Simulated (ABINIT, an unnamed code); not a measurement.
# AlGaP2 (zincblende [001] superlattice) (P-4m2): G0W0 on several meshes in ABINIT, part 2 of 2

Aim: the GW shift of AlGaP2 (zincblende [001] superlattice) (P-4m2) against the k mesh.

ABINIT 10.8.3; LDA and many-body steps on it, plane waves. Known limits of the many-body steps: not at the basis limit; no spin-orbit coupling; coarse k mesh.

So far. Step 4 (4×4×1): The gap on the mesh goes from 1.37 eV to 2.13 eV, a correction of +0.76 eV. Step 5 (Empty states on the mesh, 2×2×1 mesh, 224 bands): On this mesh the gap is 1.370 eV.

The structure was built from a prototype and need not be the compound's stable phase.

## 7. 2×2×1

This step: G0W0 on LDA, plane waves, norm-conserving pseudopotentials.

run.abi

```
acell 3*1.0 Angstrom
rprim 
  3.830688026616 0.000000000000 0.000000000000
  0.000000000000 3.830688026616 0.000000000000
  0.000000000000 0.000000000000 10.811721954757
ntypat 3
znucl 31 15 13
natom 8
typat 1 2 1 2 3 2 3 2
xred 
  -0.000000000000 0.000000000000 0.063441387724
  0.500000000000 0.000000000000 0.187500000000
  0.500000000000 0.500000000000 0.311558612276
  -0.000000000000 0.500000000000 0.436103697688
  -0.000000000000 0.000000000000 0.561612115220
  0.500000000000 0.000000000000 0.687500000000
  0.500000000000 0.500000000000 0.813387884780
  -0.000000000000 0.500000000000 0.938896302312
pp_dirpath "pseudos"
pseudos "Ga.upf, P.upf, Al.upf"
ecut 45
ngkpt 2 2 1
nshiftk 1
shiftk 0 0 0
kptopt 1
chksymbreak 0
istwfk *1
occopt 1
irdwfk 1
optdriver 4
nband 204
gwcalctyp 0
ecutsigx 45
symsigma 1
nkptgw 2
kptgw 
  0.0000000000 0.0000000000 0.0000000000
  0.5000000000 0.5000000000 0.0000000000
bdgw 
  33 36
  33 36
ecuteps 5.2
irdscr 1
ppmodel 1
indata_prefix "in"
outdata_prefix "out"
tmpdata_prefix "tmp"
```

Command:

```
$ OMP_NUM_THREADS=1 mpirun -n 4 abinit run.abi > log
```

Numbers of over 12 decimals in the logs are rounded to 6 here.

The log of the run:

```text
.Version 10.8.3 of ABINIT. v10.8.2 released Aug 2026.

 Symmetries : space group P-4 m 2 (#115); Bravais tP (primitive tetrag.)
[... echo of the input left out ...]
== DATASET  1 ==================================================================
-   mpi_nproc: 4, omp_nthreads: 1 (-1 if OMP is not activated)

--- !DatasetInfo
iteration_state: {dtset: 1, }
dimensions: {natom: 8, nkpt: 3, mband: 204, nsppol: 1, nspinor: 1, nspden: 1, mpw: 15521, }
cutoff_energies: {ecut:  45.0, pawecutdg:  -1.0, }
electrons: {nelect:   6.80000000E+01, charge:   0.00000000E+00, occopt:   1.00000000E+00, tsmear:   1.00000000E-02, }

 SIGMA: Calculation of the GW corrections

 Based on a program developped by R.W. Godby, V. Olevano, G. Onida, and L. Reining.
 Incorporated in ABINIT by V. Olevano, G.-M. Rignanese, and M. Torrent.
.Using double precision arithmetic ; gwpc =  8

[... cell and pseudopotentials left out ...]
--------------------------------------------------------------------------------

 ==== K-mesh for the wavefunctions ====
 Number of points in the irreducible wedge :     3
[... list of points left out ...]
 Together with  8 symmetry operations and time-reversal symmetry
 yields     4 points in the full Brillouin Zone.

 ==== Q-mesh for screening function ====
 Number of points in the irreducible wedge :     3
[... list of points left out ...]
 Together with  8 symmetry operations and time-reversal symmetry
 yields     4 points in the full Brillouin Zone.

 vcoul_init : cutoff-mode = AUXILIARY_FUNCTION
 q-points for optical limit:   1
     1)      0.000010    0.000020    0.000030
 setmesh: FFT mesh size selected  =    48x   48x  128
          total number of points  =       294912

 Number of electrons calculated from density =   68.0000; Expected =   68.0000
[...]
number of omega for Sigma on real axis              0
 max omega for Sigma on real axis  [eV]           0.00
 zcut for avoiding poles [eV]                     0.10

 EPSILON^-1 parameters (SCR file):
 dimension of the eps^-1 matrix on file            617
 dimension of the eps^-1 matrix used               617
 number of plane-waves for wavefunctions         15521
 number of bands                                   204
 number of q-points in IBZ                           3
 number of frequencies                               2
 number of real frequencies                          1
 number of imag frequencies                          1

 matrix elements of self-energy operator (all in [eV])

 Perturbative Calculation

--- !SelfEnergy_ee
iteration_state: {dtset: 1, }
kpoint     : [   0.000,    0.000,    0.000, ]
spin       : 1
KS_gap     :    1.387
QP_gap     :    2.144
Delta_QP_KS:    0.757
data: !SigmaeeData |
     Band     E0 <VxcDFT>   SigX SigC(E0)      Z dSigC/dE  Sig(E)    E-E0       E
       33   4.829 -12.724 -15.665   2.229   0.772  -0.295 -13.274  -0.550   4.279
       34   4.829 -12.724 -15.665   2.229   0.772  -0.295 -13.274  -0.550   4.279
       35   6.216  -9.125  -4.595  -4.270   0.796  -0.256  -8.918   0.207   6.424
[...]
--- !SelfEnergy_ee
iteration_state: {dtset: 1, }
kpoint     : [   0.500,    0.500,    0.000, ]
spin       : 1
KS_gap     :    3.850
QP_gap     :    4.602
Delta_QP_KS:    0.752
data: !SigmaeeData |
     Band     E0 <VxcDFT>   SigX SigC(E0)      Z dSigC/dE  Sig(E)    E-E0       E
[...]
35   6.199  -9.176  -4.992  -3.980   0.800  -0.251  -9.013   0.163   6.362
       36   6.246  -9.265  -5.080  -3.982   0.800  -0.250  -9.103   0.162   6.408

== END DATASET(S) ==============================================================
================================================================================

 -outvars: echo values of variables after computation  --------
           etotal      0.0000000000E+00
            nband         204
             nkpt           3
          spgroup         115
 [... the other variables as echoed above ...]

 Calculation completed.
```

Numbers from this step:

```yaml
g0w0_gap_on_the_points_computed: 2.083 eV
starting_gap_on_the_mesh: 1.370 eV
k_of_the_valence_top: 0, 0, 0
k_of_the_conduction_bottom: 0.5, 0.5, 0
z_at_the_valence_top: 0.772
z_at_the_conduction_bottom: 0.8
least_direct_g0w0_gap_on_the_computed_points: 2.145 eV
```

Against G0W0 in ABINIT (4×4×1 mesh, 204 bands, screening to 141.5 eV, Godby-Needs plasmon pole), the gap moves by −0.046 eV.

## 8. Empty states on the mesh, 4×4×2 mesh, 224 bands

This step: DFT, LDA, plane waves, norm-conserving pseudopotentials.

Changes to run.abi since step 7:

```diff
@@ -21,3 +21,3 @@
 ecut 45
-ngkpt 2 2 1
+ngkpt 4 4 2
 nshiftk 1
@@ -26,20 +26,10 @@
 chksymbreak 0
+iscf -2
+irdden 1
 istwfk *1
-occopt 1
-irdwfk 1
-optdriver 4
-nband 204
-gwcalctyp 0
-ecutsigx 45
-symsigma 1
-nkptgw 2
-kptgw 
-  0.0000000000 0.0000000000 0.0000000000
-  0.5000000000 0.5000000000 0.0000000000
-bdgw 
-  33 36
-  33 36
-ecuteps 5.2
-irdscr 1
-ppmodel 1
+nband 224
+nbdbuf 20
+tolwfr 1e-09
+nstep 60
+prtvol 0
 indata_prefix "in"
```

The log of the run:

```text
.Version 10.8.3 of ABINIT. v10.8.2 released Aug 2026.

 Symmetries : space group P-4 m 2 (#115); Bravais tP (primitive tetrag.)
[... echo of the input left out ...]
== DATASET  1 ==================================================================
-   mpi_nproc: 4, omp_nthreads: 1 (-1 if OMP is not activated)

--- !DatasetInfo
iteration_state: {dtset: 1, }
dimensions: {natom: 8, nkpt: 12, mband: 224, nsppol: 1, nspinor: 1, nspden: 1, mpw: 15521, }
cutoff_energies: {ecut:  45.0, pawecutdg:  -1.0, }
[...]
2.08349    2.09494    2.09494    2.10973    2.11543    2.12089    2.12090    2.12289
   2.13192    2.13195    2.13478    2.13872    2.13927    2.14916    2.15687    2.16454
 prteigrs : prtvol=0 or 1, do not print more k-points.

== END DATASET(S) ==============================================================
================================================================================

 -outvars: echo values of variables after computation  --------
            nband         224
             nkpt          12
          spgroup         115
 [... the other variables as echoed above ...]

 Calculation completed.
```

Numbers from this step:

```
gap                                                           : 1.370 eV
k of the valence top                                          : 0, 0, 0
k of the conduction bottom                                    : 0.5, 0.5, 0
least direct gap                                              : 1.387 eV
k points computed                                             : 12
lowest point of the top converged band, above the valence top : 49.84 eV
```

On this mesh the gap is 1.370 eV.

## 9. Screening, 4×4×2 mesh, 204 bands, screening to 141.5 eV

This step: RPA screening on LDA, plane waves, norm-conserving pseudopotentials.

Changes to run.abi since step 8:

```diff
@@ -26,10 +26,11 @@
 chksymbreak 0
-iscf -2
-irdden 1
 istwfk *1
-nband 224
-nbdbuf 20
-tolwfr 1e-09
-nstep 60
-prtvol 0
+occopt 1
+irdwfk 1
+optdriver 3
+nband 204
+ecuteps 5.2
+inclvkb 2
+awtr 1
+symchi 1
 indata_prefix "in"
```

The log of the run:

```text
.Version 10.8.3 of ABINIT. v10.8.2 released Aug 2026.

 Symmetries : space group P-4 m 2 (#115); Bravais tP (primitive tetrag.)
[... echo of the input left out ...]
== DATASET  1 ==================================================================
-   mpi_nproc: 4, omp_nthreads: 1 (-1 if OMP is not activated)

--- !DatasetInfo
iteration_state: {dtset: 1, }
dimensions: {natom: 8, nkpt: 12, mband: 204, nsppol: 1, nspinor: 1, nspden: 1, mpw: 15521, }
cutoff_energies: {ecut:  45.0, pawecutdg:  -1.0, }
[...]
--------------------------------------------------------------------------------
[... chi0 elements left out ...]
 For q-point:  0.000010 0.000020 0.000030
  dielectric constant =  11.5205
  dielectric constant without local fields =  12.9064

  Average fulfillment of the sum rule on Im[epsilon] for q-point    1 :     47.13  [%]
[... wings left out ...]
  q-point number  2        q = ( 0.250000, 0.000000, 0.000000) [r.l.u.]
--------------------------------------------------------------------------------
[... chi0 elements left out ...]
  Average fulfillment of the sum rule on Im[epsilon] for q-point    2 :     48.41  [%]

 [... 10 further q-points ...]
```

This step gave:

```yaml
eps_infinity_with_local_fields_on_this_mesh_along_the_program_s_q_direction: 11.52
the_same_without_local_fields: 12.91
plasma_frequency: 24.31 eV
plane_waves_in_the_screening_matrix: 617
```

## 10. 4×4×2

This step: G0W0 on LDA, plane waves, norm-conserving pseudopotentials.

Changes to run.abi since step 9:

```diff
@@ -29,8 +29,17 @@
 irdwfk 1
-optdriver 3
+optdriver 4
 nband 204
+gwcalctyp 0
+ecutsigx 45
+symsigma 1
+nkptgw 2
+kptgw 
+  0.0000000000 0.0000000000 0.0000000000
+  0.5000000000 0.5000000000 0.0000000000
+bdgw 
+  33 36
+  33 36
 ecuteps 5.2
-inclvkb 2
-awtr 1
-symchi 1
+irdscr 1
+ppmodel 1
 indata_prefix "in"
```

The log of the run:

```text
.Version 10.8.3 of ABINIT. v10.8.2 released Aug 2026.

 Symmetries : space group P-4 m 2 (#115); Bravais tP (primitive tetrag.)
[... echo of the input left out ...]
== DATASET  1 ==================================================================
-   mpi_nproc: 4, omp_nthreads: 1 (-1 if OMP is not activated)

--- !DatasetInfo
iteration_state: {dtset: 1, }
dimensions: {natom: 8, nkpt: 12, mband: 204, nsppol: 1, nspinor: 1, nspden: 1, mpw: 15521, }
cutoff_energies: {ecut:  45.0, pawecutdg:  -1.0, }
[...]
Band     E0 <VxcDFT>   SigX SigC(E0)      Z dSigC/dE  Sig(E)    E-E0       E
[...]
35   6.199  -9.233  -5.327  -3.430   0.804  -0.243  -8.850   0.383   6.581
       36   6.246  -9.319  -5.407  -3.436   0.804  -0.243  -8.936   0.383   6.629

== END DATASET(S) ==============================================================
================================================================================

 -outvars: echo values of variables after computation  --------
           etotal      0.0000000000E+00
            nband         204
             nkpt          12
          spgroup         115
 [... the other variables as echoed above ...]

 Calculation completed.
```

This step gave:

* G0W0 gap on the points computed: 2.147 eV
* starting gap on the mesh: 1.370 eV
* k of the valence top: 0, 0, 0
* k of the conduction bottom: 0.5, 0.5, 0
* least direct G0W0 gap on the computed points: 2.165 eV

Against G0W0 in ABINIT (4×4×1 mesh, 204 bands, screening to 141.5 eV, Godby-Needs plasmon pole), the gap moves by +0.018 eV.

## 11. The runs together

| run | mesh | bands | screening cutoff (eV) | DFT gap (eV) | gap on the mesh (eV) | direct (eV) | ε∞ used |
| --- | --- | --- | --- | --- | --- | --- | --- |
| 4×4×1 | 4×4×1 | 204 | 141.5 | 1.370 | 2.129 | 2.143 | 11.77 |
| 2×2×1 | 2×2×1 | 204 | 141.5 | 1.370 | 2.083 | 2.145 | 22.22 |
| 4×4×2 | 4×4×2 | 204 | 141.5 | 1.370 | 2.147 | 2.165 | 11.52 |

## 12. Outcome

| Property | Result |
| --- | --- |
| 4×4×1 | 2.129 eV |
| 2×2×1 | 2.083 eV |
| 4×4×2 | 2.147 eV |
| known limits | not at the basis limit; no spin-orbit coupling; coarse k mesh |

**Reading.** 2×2×1: −0.046 eV against 4×4×1. 4×4×2: +0.018 eV against 4×4×1. Bands and cutoff are finite, so the gap is not at the basis limit. The miss can reach some tenths of an eV and take either sign; the mesh is an error of its own. In the G0W0 runs levels were corrected at 2 k points alone, so a gap called «on the mesh» is the least over those, and an edge elsewhere would be missed. The 4×4×1 mesh is coarse for this cell, which bears on the long-range parts of exchange and screening. The many-body steps are scalar-relativistic: spin-orbit coupling is not in them.

[Paths, hosts, dates, memory and timing lines, banners, echoed tables and standing remarks are left out of the program output.]

[Logs are printed without paths, hosts, clocks, repeated set-up lines and the standing remarks that a program may print on its own settings, such as how far it seeks lower states.]

[Runs of the session that timed out or met a known fault of the program may be left out.]

[Hosts, paths, dates, database ids (printed as entryN), source tags and the programs' standing remarks are cut or masked in the printed files.]

[G0W0 gaps are taken among the corrected bands and points alone; a level outside them can change the order at an edge.]

[Where the unnamed code stands beside ABINIT at settings called matched, ABINIT's density can come from a denser mesh and the files from another edition; pairs whose starting gaps differed by over 0.03 eV were left out, so agreement reads better than it is.]
